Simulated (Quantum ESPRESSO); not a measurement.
# Simulated XPS, UPS and emission spectra of MoSi2, part 3 of 14

Wanted: projected DOS of MoSi2, weighted into photoemission and X-ray emission spectra, at several levels of theory.

Quantum ESPRESSO 7.5; DFT, PBE, plane waves, ultrasoft GBRV pseudopotentials, scalar-relativistic (the session's first sound run).

So far. Step 2 (The base run: self-consistent run): The run ends at a pressure of 1.99 GPa, with forces up to 0.28 eV/Å.

The database entry behind the starting cell is an old determination (1927), so it need not match the best structure at ambient conditions.

## 4. Projected DOS and spectra

projwfc.x splits the states by atom and shell, which the spectra need, since each shell has its own cross section.

File projwfc.in:

```
&projwfc
  prefix = 'pes'
  outdir = './tmp'
  filpdos = 'pes'
  ngauss = 0
  degauss = 0.00735
  DeltaE = 0.05
  Emin = -19.95
  Emax = 28.05
/
```

The run is started by

```
$ OMP_NUM_THREADS=1 mpirun -n 4 projwfc.x -nk 4 -in projwfc.in > projwfc.out
```

Output:

```text
[banner, memory and clock lines left out]
Program PROJWFC v.7.5 starts

          URL

     ./tmp/pes.save/

     IMPORTANT: XC functional enforced from input :
     Exchange-correlation= PBE
                           (   1   4   3   4   0   0   0)
     Any further DFT definition will be discarded
     Please, verify this is what you really want

     G-vector sticks info

     Gaussian broadening (read from input): ngauss,degauss=   0    0.007350

     Calling projwave ....

  Problem Sizes
  natomwfc =           21
  nbnd     =           21
  nkstot   =         1063
  npwx     =         1179
  nkb      =           54

     Atomic states used for projection
     (read from pseudopotential files):

     state #   1: atom   1 (Mo ), wfc  1 (l=0 m= 1)
     state #   2: atom   1 (Mo ), wfc  2 (l=1 m= 1)
     state #   3: atom   1 (Mo ), wfc  2 (l=1 m= 2)
     state #   4: atom   1 (Mo ), wfc  2 (l=1 m= 3)
     state #   5: atom   1 (Mo ), wfc  3 (l=2 m= 1)
     state #   6: atom   1 (Mo ), wfc  3 (l=2 m= 2)
     state #   7: atom   1 (Mo ), wfc  3 (l=2 m= 3)
     state #   8: atom   1 (Mo ), wfc  3 (l=2 m= 4)
     state #   9: atom   1 (Mo ), wfc  3 (l=2 m= 5)
     state #  10: atom   1 (Mo ), wfc  4 (l=0 m= 1)
     state #  11: atom   1 (Mo ), wfc  5 (l=1 m= 1)
     state #  12: atom   1 (Mo ), wfc  5 (l=1 m= 2)
     state #  13: atom   1 (Mo ), wfc  5 (l=1 m= 3)
     state #  14: atom   2 (Si ), wfc  1 (l=0 m= 1)
     state #  15: atom   2 (Si ), wfc  2 (l=1 m= 1)
     state #  16: atom   2 (Si ), wfc  2 (l=1 m= 2)
     state #  17: atom   2 (Si ), wfc  2 (l=1 m= 3)
     state #  18: atom   3 (Si ), wfc  1 (l=0 m= 1)
     state #  19: atom   3 (Si ), wfc  2 (l=1 m= 1)
     state #  20: atom   3 (Si ), wfc  2 (l=1 m= 2)
     state #  21: atom   3 (Si ), wfc  2 (l=1 m= 3)

 k =   0.0000000000  0.0000000000  0.0000000000
==== e(   1) =   -44.70085 eV ====
     psi = 0.969*[#   1]+0.009*[#  10]+0.008*[#  14]+0.008*[#  18]+0.002*[#  15]
          +0.002*[#  19]
    |psi|^2 = 1.000
==== e(   2) =   -18.85711 eV ====
     psi = 0.973*[#   2]+0.012*[#  15]+0.012*[#  19]+0.002*[#  11]+0.001*[#  14]
          +0.001*[#  18]
    |psi|^2 = 1.000
==== e(   3) =   -18.75865 eV ====
     psi = 0.491*[#   3]+0.491*[#   4]+0.005*[#  12]+0.005*[#  13]+0.002*[#  16]
          +0.002*[#  17]+0.002*[#  20]+0.002*[#  21]
    |psi|^2 = 1.000
==== e(   4) =   -18.75865 eV ====
     psi = 0.491*[#   3]+0.491*[#   4]+0.005*[#  12]+0.005*[#  13]+0.002*[#  16]
          +0.002*[#  17]+0.002*[#  20]+0.002*[#  21]
    |psi|^2 = 1.000
==== e(   5) =     2.60009 eV ====
     psi = 0.472*[#  10]+0.245*[#  14]+0.245*[#  18]+0.023*[#   1]+0.005*[#  15]
          +0.005*[#  19]+0.004*[#   5]
    |psi|^2 = 1.000
==== e(   6) =     9.72148 eV ====
     psi = 0.401*[#   5]+0.278*[#  15]+0.278*[#  19]+0.033*[#  10]+0.006*[#   1]

    |psi|^2 = 0.998
==== e(   7) =    12.58981 eV ====
     psi = 0.292*[#  14]+0.292*[#  18]+0.166*[#  11]+0.118*[#  15]+0.118*[#  19]
          +0.009*[#   2]
    |psi|^2 = 0.994
==== e(   8) =    13.04415 eV ====
     psi = 0.974*[#   8]
    |psi|^2 = 0.974
==== e(   9) =    13.40419 eV ====
     psi = 0.273*[#   6]+0.273*[#   7]+0.112*[#  16]+0.112*[#  17]+0.112*[#  20]
          +0.112*[#  21]
    |psi|^2 = 0.997
==== e(  10) =    13.40419 eV ====
     psi = 0.273*[#   6]+0.273*[#   7]+0.112*[#  16]+0.112*[#  17]+0.112*[#  20]
          +0.112*[#  21]
    |psi|^2 = 0.997
==== e(  11) =    16.47329 eV ====
     psi = 0.976*[#   9]
    |psi|^2 = 0.976
==== e(  12) =    19.13234 eV ====
     psi = 0.199*[#  14]+0.199*[#  18]+0.195*[#  11]+0.181*[#  15]+0.181*[#  19]
          +0.002*[#   2]
    |psi|^2 = 0.957
==== e(  13) =    19.17692 eV ====

    |psi|^2 = 0.000
==== e(  14) =    19.69331 eV ====
     psi = 0.167*[#  16]+0.167*[#  17]+0.167*[#  20]+0.167*[#  21]+0.136*[#  12]
          +0.136*[#  13]
    |psi|^2 = 0.940
==== e(  15) =    19.69331 eV ====
     psi = 0.167*[#  16]+0.167*[#  17]+0.167*[#  20]+0.167*[#  21]+0.136*[#  12]
          +0.136*[#  13]
    |psi|^2 = 0.940
==== e(  16) =    20.12007 eV ====
     psi = 0.577*[#   5]+0.179*[#  15]+0.179*[#  19]+0.014*[#  10]+0.006*[#  14]
          +0.006*[#  18]
    |psi|^2 = 0.962
[...]
psi = 0.222*[#   6]+0.222*[#   7]+0.130*[#  16]+0.130*[#  17]+0.130*[#  20]
          +0.130*[#  21]
[...]
psi = 0.222*[#   6]+0.222*[#   7]+0.130*[#  16]+0.130*[#  17]+0.130*[#  20]
          +0.130*[#  21]
[...]
psi = 0.437*[#  10]+0.221*[#  14]+0.221*[#  18]+0.016*[#  15]+0.016*[#  19]
          +0.001*[#   1]
[...]
psi = 0.026*[#   8]
[...]
psi = 0.021*[#   9]
[...]
k =   0.0590532191  0.0590532191  0.0000000000
[...]
+0.006*[#  10]+0.002*[#  15]+0.002*[#  19]+0.001*[#  16]+0.001*[#  17]
          +0.001*[#  20]+0.001*[#  21]
[...]
psi = 0.972*[#   2]+0.012*[#  15]+0.012*[#  19]+0.002*[#  11]
[...]
+0.002*[#  17]+0.002*[#  20]+0.002*[#  21]+0.001*[#  10]
[...]
+0.002*[#  17]+0.002*[#  20]+0.002*[#  21]
[...]
+0.019*[#  13]+0.005*[#  15]+0.005*[#  19]+0.004*[#   5]+0.004*[#  16]
          +0.004*[#  17]+0.004*[#  20]+0.004*[#  21]
[...]
+0.074*[#   6]+0.074*[#   7]+0.014*[#  16]+0.014*[#  17]+0.014*[#  20]
          +0.014*[#  21]+0.006*[#   2]
[...]
+0.001*[#  20]+0.001*[#  21]
[...]
+0.116*[#  21]
[...]
+0.100*[#  21]+0.057*[#  11]+0.042*[#  15]+0.042*[#  19]+0.034*[#  14]
          +0.034*[#  18]+0.003*[#   2]
[...]
+0.004*[#  12]+0.004*[#  13]+0.001*[#   5]
[...]
+0.050*[#   6]+0.050*[#   7]+0.006*[#  16]+0.006*[#  17]+0.006*[#  20]
          +0.006*[#  21]+0.002*[#   2]
[...]
+0.007*[#  21]
[...]
+0.080*[#  12]+0.080*[#  13]+0.056*[#  15]+0.056*[#  19]+0.043*[#   9]
          +0.004*[#  10]+0.002*[#  14]+0.002*[#  18]
[...]
+0.132*[#  13]+0.011*[#   8]
[...]
+0.039*[#  10]+0.039*[#  16]+0.039*[#  17]+0.039*[#  20]+0.039*[#  21]
          +0.015*[#  14]+0.015*[#  18]+0.009*[#   9]
[...]
+0.120*[#  21]
[...]
+0.122*[#  21]+0.036*[#  11]+0.026*[#  15]+0.026*[#  19]+0.010*[#  14]
          +0.010*[#  18]
[...]
+0.012*[#  12]+0.012*[#  13]+0.006*[#  16]+0.006*[#  17]+0.006*[#  20]
[...]
+0.008*[#  10]+0.006*[#  14]+0.006*[#  18]
[...]
+0.038*[#   9]+0.036*[#  14]+0.036*[#  18]
[...]
+0.010*[#  19]+0.007*[#   5]+0.002*[#   3]+0.002*[#   4]
[...]
+0.010*[#  20]+0.010*[#  21]+0.002*[#   3]+0.002*[#   4]
[...]
k =   0.1771596574  0.1771596574  0.0000000000
[...]
+0.001*[#  17]+0.001*[#  20]+0.001*[#  21]
[...]
+0.003*[#  17]+0.003*[#  20]+0.003*[#  21]+0.001*[#   8]
[...]
+0.001*[#  16]+0.001*[#  17]+0.001*[#  20]+0.001*[#  21]
[...]
+0.006*[#  13]+0.001*[#  15]+0.001*[#  19]
[...]
+0.008*[#  14]+0.008*[#  18]+0.004*[#  10]
[...]
+0.042*[#  17]+0.042*[#  20]+0.042*[#  21]+0.001*[#   1]
[...]
+0.014*[#  20]+0.014*[#  21]+0.003*[#   3]+0.003*[#   4]
[...]
k =   0.2362128765  0.2362128765  0.0000000000
[...]
+0.005*[#  20]+0.005*[#  21]+0.002*[#  10]
[...]
+0.002*[#  17]+0.002*[#  20]+0.002*[#  21]
[...]
+0.003*[#  17]+0.003*[#  20]+0.003*[#  21]+0.002*[#   8]
[...]
+0.004*[#  21]+0.003*[#   3]+0.003*[#   4]+0.002*[#   1]
[...]
+0.028*[#  21]+0.018*[#  15]+0.018*[#  19]+0.004*[#   1]
[...]
+0.036*[#  18]+0.030*[#   1]+0.027*[#  15]+0.027*[#  19]
[...]
+0.018*[#  20]+0.018*[#  21]+0.004*[#   3]+0.004*[#   4]
[...]
k =   0.2952660956  0.2952660956  0.0000000000
[...]
+0.004*[#  17]+0.004*[#  20]+0.004*[#  21]+0.002*[#   8]
[...]
+0.036*[#  20]+0.036*[#  21]+0.001*[#   3]+0.001*[#   4]
[...]
+0.002*[#  16]+0.002*[#  17]+0.002*[#  20]+0.002*[#  21]
[...]
+0.045*[#  19]+0.024*[#   1]+0.016*[#  12]+0.016*[#  13]
[...]
k =   0.3543193148  0.3543193148  0.0000000000
[...]
k =   0.4133725339  0.4133725339  0.0000000000
[...]
k =   0.4724257530  0.4724257530  0.0000000000
[...]
k =   0.5314789722  0.5314789722  0.0000000000
[...]
psi = 0.001*[#   6]+0.001*[#   7]
[...]
k =   0.5905321913  0.5905321913  0.0000000000
[...]
psi = 0.976*[#   2]+0.007*[#  11]+0.006*[#  15]+0.006*[#  19]
[...]
k =   0.6495854104  0.6495854104  0.0000000000
[...]
k =  -0.7086386295 -0.7086386295  0.0000000000
[...]
psi = 0.970*[#   1]+0.021*[#  10]+0.003*[#  15]+0.003*[#  19]
[...]
psi = 0.999*[#   8]
[...]
k =   0.0590532191  0.0000000000  0.0240389647
[...]
psi = 0.965*[#   8]+0.002*[#  12]+0.002*[#  13]
[...]
k =   0.1181064383  0.0590532191  0.0240389647
[...]
psi = 0.972*[#   2]+0.011*[#  15]+0.011*[#  19]+0.002*[#  11]
[...]
k =   0.1771596574  0.1181064383  0.0240389647
[...]
psi = 0.971*[#   2]+0.011*[#  15]+0.011*[#  19]+0.003*[#  11]
[...]
k =   0.2362128765  0.1771596574  0.0240389647
[...]
k =   0.2952660956  0.2362128765  0.0240389647
[...]
k =   0.3543193148  0.2952660956  0.0240389647
[...]
k =   0.4133725339  0.3543193148  0.0240389647
[...]
+0.027*[#  17]+0.027*[#  20]+0.027*[#  21]+0.024*[
[... cut ...]
7]
[...]
k =   0.0590532191  1.1810643826 -0.0240389647
[...]
+0.013*[#  20]+0.013*[#  21]+0.006*[#  15]+0.006*[#  19]
[...]
+0.009*[#  13]+0.008*[#   5]+0.003*[#   9]+0.001*[#   8]
[...]
+0.010*[#  18]+0.002*[#  11]+0.002*[#  12]+0.002*[#  13]
[...]
k =  -1.2991708208 -0.1771596574 -0.0240389647
[...]
+0.008*[#   6]+0.008*[#   7]+0.004*[#  10]
[...]
+0.002*[#   3]+0.002*[#   4]+0.002*[#   9]
[...]
+0.001*[#   9]
[...]
+0.002*[#  14]+0.002*[#  18]+0.001*[#  11]
[...]
+0.003*[#  14]+0.003*[#  18]+0.002*[#   3]+0.002*[#   4]
[...]
+0.001*[#   1]
[...]
+0.006*[#  21]+0.003*[#   9]+0.002*[#  10]+0.001*[#   1]
[...]
+0.003*[#   8]+0.001*[#   6]+0.001*[#   7]
[...]
+0.003*[#  19]+0.002*[#   1]+0.001*[#  11]
[...]
+0.002*[#   8]
[...]
k =   0.0000000000  1.0629579443 -0.0000000000
[...]
+0.002*[#  17]+0.002*[#  20]+0.002*[#  21]
[...]
+0.022*[#  20]+0.022*[#  21]
[...]
+0.007*[#   4]+0.002*[#   8]
[...]
+0.002*[#   4]
[...]
+0.016*[#  12]+0.016*[#  13]
[...]
+0.008*[#  18]+0.002*[#   2]
[...]
+0.005*[#  21]
[...]
+0.002*[#  12]+0.002*[#  13]
[...]
+0.025*[#  12]+0.025*[#  13]
[...]
+0.004*[#  12]+0.004*[#  13]+0.003*[#  14]+0.003*[#  18]
[...]
+0.002*[#  18]
[...]
+0.044*[#   5]+0.038*[#  16]+0.038*[#  17]+0.038*[#  20]+0.038*[#  21]
          +0.006*[#  12]+0.006*[#  13]+0.002*[#   1]
[...]
+0.004*[#   7]
[...]
psi = 0.160*[#  14]+0.160*[#  18]+0.101*[#  16]+0.101*[#  17]+0.101*[#  20]
          +0.101*[#  21]+0.090*[#   6]+0.090*[#   7]+0.032*[#  15]+0.032*[#  19]
          +0.006*[#  11]+0.002*[#   2]
[...]
==== e(  19) =    26.10104 eV ====
     psi = 0.101*[#  10]+0.029*[#  14]+0.029*[#  18]+0.022*[#   5]+0.016*[#  16]
          +0.016*[#  17]+0.016*[#  20]+0.016*[#  21]+0.012*[#   8]+0.009*[#  12]
          +0.009*[#  13]+0.007*[#  15]+0.007*[#  19]+0.005*[#   1]+0.001*[#   3]
          +0.001*[#   4]
    |psi|^2 = 0.298
==== e(  20) =    27.45427 eV ====
     psi = 0.042*[#  12]+0.042*[#  13]+0.035*[#   9]
    |psi|^2 = 0.123
==== e(  21) =    27.71657 eV ====
     psi = 0.010*[#  16]+0.010*[#  17]+0.010*[#  20]+0.010*[#  21]+0.004*[#   6]
          +0.004*[#   7]+0.002*[#  15]+0.002*[#  19]+0.001*[#  11]
    |psi|^2 = 0.055

 k =   0.0590532191  1.1220111634 -0.0000000000
==== e(   1) =   -44.69330 eV ====
     psi = 0.898*[#   1]+0.024*[#  15]+0.024*[#  19]+0.015*[#  12]+0.015*[#  13]
          +0.007*[#  10]+0.004*[#  16]+0.004*[#  17]+0.004*[#  20]+0.004*[#  21]

    |psi|^2 = 1.000
==== e(   2) =   -18.86628 eV ====
     psi = 0.969*[#   2]+0.005*[#  11]+0.004*[#  14]+0.004*[#  18]+0.003*[#  15]
          +0.003*[#  19]+0.003*[#  16]+0.003*[#  17]+0.003*[#  20]+0.003*[#  21]

    |psi|^2 = 1.000
==== e(   3) =   -18.85468 eV ====
     psi = 0.485*[#   3]+0.485*[#   4]+0.006*[#  15]+0.006*[#  19]+0.002*[#  10]
          +0.002*[#  16]+0.002*[#  17]+0.002*[#  20]+0.002*[#  21]+0.002*[#  14]
          +0.002*[#  18]+0.001*[#   8]+0.001*[#  12]+0.001*[#  13]
    |psi|^2 = 1.000
==== e(   4) =   -18.75521 eV ====
     psi = 0.486*[#   3]+0.486*[#   4]+0.009*[#  12]+0.009*[#  13]+0.002*[#  16]
          +0.002*[#  17]+0.002*[#  20]+0.002*[#  21]
    |psi|^2 = 1.000
==== e(   5) =     4.90003 eV ====
     psi = 0.464*[#  11]+0.152*[#  14]+0.152*[#  18]+0.054*[#  15]+0.054*[#  19]
          +0.025*[#   2]+0.018*[#   6]+0.018*[#   7]+0.016*[#  16]+0.016*[#  17]
          +0.016*[#  20]+0.016*[#  21]
    |psi|^2 = 0.999
==== e(   6) =
```

It took 4.7 s on 4 MPI ranks of Arm Neoverse V1, shared host.

This step gave:

| Quantity | Value |
| --- | --- |
| zero of energy | Fermi level |
| share of occupied states in no projected shell | 0.0074 of the occupied states in the window |
| DOS at the Fermi level | 0.2829 states/eV/cell |

The DOS has structure finer than the step of the table below, so its rows give means over 2.5 eV, whole bins alone (the curve runs from -36.0 to 9.22 eV). Peaks (eV: height): total -34.88: 22.1, -2.18: 4.53; Mo 4d -2.18: 2.51, 2.12: 1.78; Si 3p -5.98: 0.904, -2.18: 1.44, 5.92: 0.761, 7.22: 0.78; Si 3s -9.08: 0.454, -8.48: 0.391, 2.32: 0.435, 4.42: 0.23; Mo 5p -11.28: 0.195, -2.08: 0.381, 7.22: 0.249, 8.52: 0.211.

Table of DOS by E, zero at the Fermi level; means over each step; values in states/eV/cell:

```
E (eV)  total    Mo 4d   Si 3p   Si 3s   Mo 5p    Mo 5s  Mo 4p
 -15.0      0        0       0       0       0        0      0
 -12.5  0.267  0.00448  0.0405  0.0875  0.0897   0.0444      0
 -10.0  0.676   0.0807   0.163   0.248   0.152   0.0315      0
  -7.5  0.679    0.149   0.247   0.207  0.0537   0.0204      0
  -5.0   1.08    0.304   0.580  0.0994  0.0436   0.0458      0
  -2.5   2.52     1.35   0.806   0.114   0.175   0.0371      0
   0.0  0.724    0.491   0.150  0.0467  0.0149  0.00246      0
   2.5   1.90    0.912   0.492   0.240  0.0785   0.0760      0
   5.0   1.77    0.393   0.657   0.178   0.162    0.138      0
   7.5   1.47    0.164   0.609   0.125   0.194   0.0832      0
```

Simulated valence spectra by photon energy, shown to 13 eV, since a deeper line would dwarf them at some energies; the 100 % can be that line's tail at the edge; this run's widths, added to any smearing of the DOS itself: Gaussian 0.1 eV, Lorentzian 0.1 eV plus 0.08 an eV of depth. Intensity against binding energy, zero at the Fermi level; values in % of the maximum within 13 eV:

```
binding energy (eV)  21.2 eV  100 eV  1486.7 eV  5414.7 eV  8047.8 eV
               -1.0     1.14    1.44       1.58       2.58       3.09
               -0.5     1.81    1.96       2.25       3.26       3.77
                0.0     7.58    5.55       7.71       8.13       8.23
                0.5     34.9    12.6       32.9       30.0       27.8
                1.0     36.6    21.7       35.4       33.7       32.2
                1.5     43.6    44.1       43.6       43.4       42.9
                2.0     83.2    90.0       83.2       82.6       81.7
                2.5     93.9    92.0       94.4       96.0       96.9
                3.0     54.1    61.5       57.3       65.2       70.7
                3.5     35.9    52.2       40.6       51.9       60.0
                4.0     24.5    46.8       29.9       42.2       50.9
                4.5     15.4    39.6       20.3       30.5       37.5
                5.0     14.2    45.8       18.9       27.9       34.0
                5.5     13.8    50.5       18.1       25.9       31.5
                6.0     12.9    49.0       17.3       25.5       31.5
                6.5     9.31    34.7       14.1       23.7       30.1
                7.0     8.02    30.2       13.8       25.8       33.4
                7.5     8.08    32.7       15.5       31.0       40.6
                8.0     8.29    37.0       17.5       37.0       49.0
                8.5     8.17    40.0       18.9       41.8       56.1
                9.0     7.75    39.3       18.8       42.8       57.8
                9.5     5.93    34.2       15.9       37.7       51.3
               10.0     4.14    28.1       12.7       31.5       43.3
               10.5     2.94    23.9       10.7       27.8       38.6
               11.0     1.95    20.7       9.29       25.4       35.6
               11.5        -    17.5       8.05       23.1       32.8
               12.0        -    14.1       6.75       20.2       29.0
               12.5        -    10.8       5.50       17.0       24.7
```

Maxima picked by a test of local sharpness, so broad peaks and shoulders can be missing; peaks within 0.45 eV of a curve's cut are left out. Valence peaks, by row:

```
photon energy (eV)  binding energy (eV)  height (% of the maximum within 13 eV)  main shell  its share (%)
              21.2                5.154                                    14.4       Mo 4d          90.99
              21.2                2.304                                     100       Mo 4d          97.29
              21.2               0.6535                                   39.23       Mo 4d           99.2
               100                 34.9                                    42.2       Mo 4p          95.53
               100                8.554                                    40.1       Si 3s          58.27
               100                5.754                                   51.05       Si 3p          83.67
               100                2.254                                     100       Si 3p          78.97
              1487                 34.9                                   227.8       Mo 4p          99.86
              1487                5.104                                   19.11       Mo 4d           62.4
              1487                2.304                                     100       Mo 4d          88.54
              1487               0.6535                                   37.09       Mo 4d          95.49
              5415                 34.9                                   740.9       Mo 4p          99.91
              5415                8.954                                   42.93       Si 3s          71.05
              5415                2.354                                     100       Mo 4d          74.77
              5415               0.7035                                   33.97       Mo 4d          87.95
              8048                 34.9                                   982.6       Mo 4p           99.9
              8048                8.954                                   57.92       Si 3s          73.87
              8048                6.004                                    31.5       Si 3s          37.62
              8048                2.354                                     100       Mo 4d           65.5
```

The intensity has structure finer than the step of the table below, so its rows give means over 2 eV, whole bins alone (the curve runs from -36.0 to 1.42 eV). Peaks (eV: height): Mo L-beta2 -2.3: 99.9; Si K-beta -5.6: 60.3, -2.3: 99.8; Si K-beta, E along x -2.2: 101; Si K-beta, E along y -2.2: 101; Si K-beta, E along z -5.5: 64.4, -2.4: 101.

Shapes are the site's partial DOS without matrix elements, which overweights lines from ligand s bands. Table of intensity by emission energy less the core level's binding energy, zero at the Fermi level; means over each step; values in % of the unpolarised maximum:

```
emission energy less the core level's binding energy (eV)  Mo L-beta2  Si K-beta  Si K-beta, E along x  Si K-beta, E along y  Si K-beta, E along z  Si L2,3
                                                      -34       0.234       1.67                  1.55                  1.55                  1.92    0.937
                                                      -32       0.242      0.643                 0.600                 0.600                 0.729    0.367
                                                      -30       0.268      0.339                 0.320                 0.320                 0.377    0.245
                                                      -28       0.310      0.258                 0.246                 0.246                 0.280    0.235
                                                      -26       0.367      0.244                 0.236                 0.236                 0.261    0.265
                                                      -24       0.444      0.265                 0.257                 0.257                 0.279    0.327
                                                      -22       0.551      0.314                 0.307                 0.307                 0.329    0.434
                                                      -20       0.705      0.403                 0.396                 0.396                 0.419    0.623
                                                      -18       0.940      0.565                 0.557                 0.557                 0.583    0.999
                                                      -16        1.34      0.909                 0.899                 0.899                 0.929     1.99
                                                      -14        2.13       2.11                  2.09                  2.09                  2.14     8.46
                                                      -12        4.19       7.34                  7.56                  7.56                  6.90     36.3
                                                      -10        9.52       16.4                  16.9                  16.9                  15.6     73.0
                                                       -8        16.6       25.2                  22.4                  22.4                  30.7     80.7
                                                       -6        26.9       50.0                  47.9                  47.9                  54.1     32.0
                                                       -4        57.4       53.4                  53.2                  53.2                  53.8     45.5
                                                       -2        89.3       74.2                  75.0                  75.0                  72.7     30.8
                                                        0        37.8       11.6                  12.4                  12.4                  9.95     2.60
```

(Part 3 of 14 ends here.)

[Logs are printed without paths, hosts, clocks, repeated set-up lines and the standing remarks that a program may print on its own settings, such as how far it seeks lower states.]

[Hosts, paths, dates, database ids (printed as entryN), source tags and the programs' standing remarks are cut or masked in the printed files.]

[Maps of the electrostatic potential energy from the unnamed code leave out the sawtooth potential of an applied field or a dipole correction, so their vacuum need not be flat; work functions include it.]

[Peak lists hold at most the 14 tallest peaks of each spectrum; further lines can be left out.]
